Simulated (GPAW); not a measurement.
Records of electronic-structure calculations.

```xyz
2
Lattice="5.057 0.000 0.000 -2.529 4.380 0.000 0.000 0.000 11.400" Properties=species:S:1:pos:R:3 subject="NaI (honeycomb monolayer): one start, several treatments of the self-energy" method="DFT, LDA, plane waves, PAW (and 3 further levels or steps)" program="GPAW 26.7.0" settings_of_one_run="cutoff 450 eV, GPAW PAW setups 1.2.1 data release, 6×6×1 k-mesh, nbands 420" cost="4 runs, 15 min in all on 4 MPI ranks of Arm Neoverse V1, shared host (the runs of this entry)" notes="The structure was relaxed with LDA. Limits: no spin-orbit coupling. Bands and cutoff are finite, so the gap is not at the basis limit. The miss can reach some tenths of an eV and take either sign; the mesh is an error of its own." one_shot_hse06="5.180 eV" g0w0_extrapolated_in_the_cutoff="7.861 eV" one_shot_hartree_fock="10.542 eV" known_limits="not at the basis limit; no spin-orbit coupling"
Na    0.000    2.920    5.691
I     2.529    1.460    5.709
```

[Paths, hosts, dates, memory and timing lines, banners, echoed tables and standing remarks are left out of the program output.]

[Logs are printed without paths, hosts, clocks, repeated set-up lines and the standing remarks that a program may print on its own settings, such as how far it seeks lower states.]

[Runs of the session that timed out or met a known fault of the program may be left out.]

[Hosts, paths, dates, database ids (printed as entryN), source tags and the programs' standing remarks are cut or masked in the printed files.]
